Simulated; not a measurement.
**A hypothetical structure for Mn2SbP**

Symmetry: P-6m2, No. 187, hexagonal system. The conventional cell has a = 3.241 Å, b = 3.241 Å, c = 6.420 Å, α = 90.00°, β = 90.00°, γ = 120.00°. Sb has 6 Mn at 2.66 Å nearest. Nearest to Mn lie 3 P at 2.29 Å and 1 Mn at 2.64 Å and 3 Sb at 2.66 Å. P has 6 Mn at 2.29 Å nearest. Farther neighbours are not listed.

```yaml
method: DFT, PBEsol, plane-wave PAW, files of the set soft_1, scalar-relativistic, ferromagnetic start, cell and ions relaxed at zero pressure; PAW set soft_1
program: unnamed code
settings: cutoff 420 eV, 8×8×5 k-mesh, Fermi-Dirac occupations, smearing width 0.05 eV, collinear spin, PAW set soft 1, starting moments 0 4 4 0 μB
cost: 1 run, 55 s in all on 4 threads of Arm Neoverse V2, shared host (the runs of this entry)
notes: In doubt: warnings of the run leave room for a lower electronic state, so energies may not be the lowest and differences between runs may mislead. The run is spin-polarised, with a total moment of 3.54 μB a cell (absolute 4.17). The program’s warnings: other magnetic order. Spin-orbit coupling is left out, which can matter for elements this heavy. The program estimates, without running it, that another magnetic order lies lower than the one relaxed here.
space_group_relaxed: P-6m2
conventional_cell: a = 3.241, b = 3.241, c = 6.420 Å; α = 90.0°, β = 90.0°, γ = 120.0°
volume_per_atom: 14.60 Å³ (guess 19.25)
total_moment: 3.54 μB in the cell of 4 atoms
```

Mn2SbP relaxes to P-6m2 with a = 3.241, b = 3.241 and c = 6.420 Å. The guessed volume was 32 % too large.

[Logs are printed without paths, hosts, clocks, repeated set-up lines and the standing remarks that a program may print on its own settings, such as how far it seeks lower states.]

[Hosts, paths, dates, database ids (printed as entryN), source tags and the programs' standing remarks are cut or masked in the printed files.]
